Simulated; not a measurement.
# PbO (model cell, started as layered BN type), mode at Γ of 205.0i cm⁻¹, pattern of space group no. 164: energy from the parent against largest atomic shift, fitted and tested on a withheld row

System: PbO (model cell, started as layered BN type), mode at Γ of 205.0i cm⁻¹, pattern of space group no. 164, 2 Pb and 2 O in the cell. Cell as run: a = 4.239, b = 4.239, c = 5.243 Å, angles 90.0, 90.0, 120.0°, 4 atoms. From the study “What PbO (model cell, started as layered BN type) distorts into”.

Method: DFT PBEsol, scalar-relativistic, plane waves, PAW; PAW set soft_1. Settings shared by all rows: cutoff 420 eV, 9×9×4 k-mesh. Of the 2 patterns followed to their end from this parent, this one reaches the lowest energy. Another end point lies within 1 meV/atom; how such a difference moves with mesh and cutoff was not tested. Each path keeps the symmetry of its pattern, so a lower phase may lie along a pattern not tried. Spin-orbit coupling is left out, which can matter for the heavy elements here. The starting cell was built on a prototype and not taken from a measurement, so the phase need not exist.

Computed values, one withheld:

```csv
largest atomic shift (Å),energy from the parent (meV/atom)
0,0.0
0.04,?
0.08,-4.0
0.14,-11.6
0.22,-25.4
0.32,-40.6
0.45,-30.1
0.6,102.6
```

Q: Choose a law, fit it, and give the withheld energy from the parent (largest atomic shift = 0.04 Å).

**Law.** Measured from the parent, where it is zero, the energy is expanded in even powers of the amplitude, as for a mode whose two signs are alike. In symbols, E = c2 u² + c4 u⁴ + c6 u⁶, with energy from the parent in meV/atom.

**Fit.** Least squares on 6 rows gives c2 = -631.018, c4 = 2175.28 and c6 = 1025.51.

```csv
largest atomic shift (Å),computed,fit,computed − fit
0.08,-4.0,-3.95,-0.05
0.14,-11.6,-11.52,-0.08
0.22,-25.4,-25.33,-0.07
0.32,-40.6,-40.71,0.11
0.45,-30.1,-30.07,-0.03
0.6,102.6,102.60,0.00
```

The quadratic term is negative, so the parent is unstable along this mode; the fit's minimum lies at u = 0.364 Å, 43 meV/atom down.

**Prediction.** At largest atomic shift = 0.04 Å the law predicts -1.00 meV/atom. The computed value is -1.0 meV/atom, within one unit of its last digit of the prediction. The row lies between zero, where the law vanishes, and the first fitted row, so this is an interpolation. The miss is of the size of the rounding of the printed values.

Wall times in the study that this comes from, which may hold more runs than are used here (PBEsol, PbO, 4 atoms, cutoff 420 eV), all on 4 threads of Arm Neoverse V1, shared host:

| run | k-mesh | q-mesh | runs | wall time |
| --- | --- | --- | --- | --- |
| SCF | 6×6×4 | – | 1 | 3.7 s |
| cell relaxation | 9×9×4 | – | 2 | 2.4 to 11 s each |
| DFPT phonons and Raman tensors | 9×9×4 | – | 1 | 8.5 min |
| DFPT phonons | 9×9×4 | 3×3×2 | 1 | 3.9 min |
| SCF | 9×9×4 | – | 8 | 1.1 to 1.7 s each |

[Logs are printed without paths, hosts, clocks, repeated set-up lines and the standing remarks that a program may print on its own settings, such as how far it seeks lower states.]

[Hosts, paths, dates, database ids (printed as entryN), source tags and the programs' standing remarks are cut or masked in the printed files.]
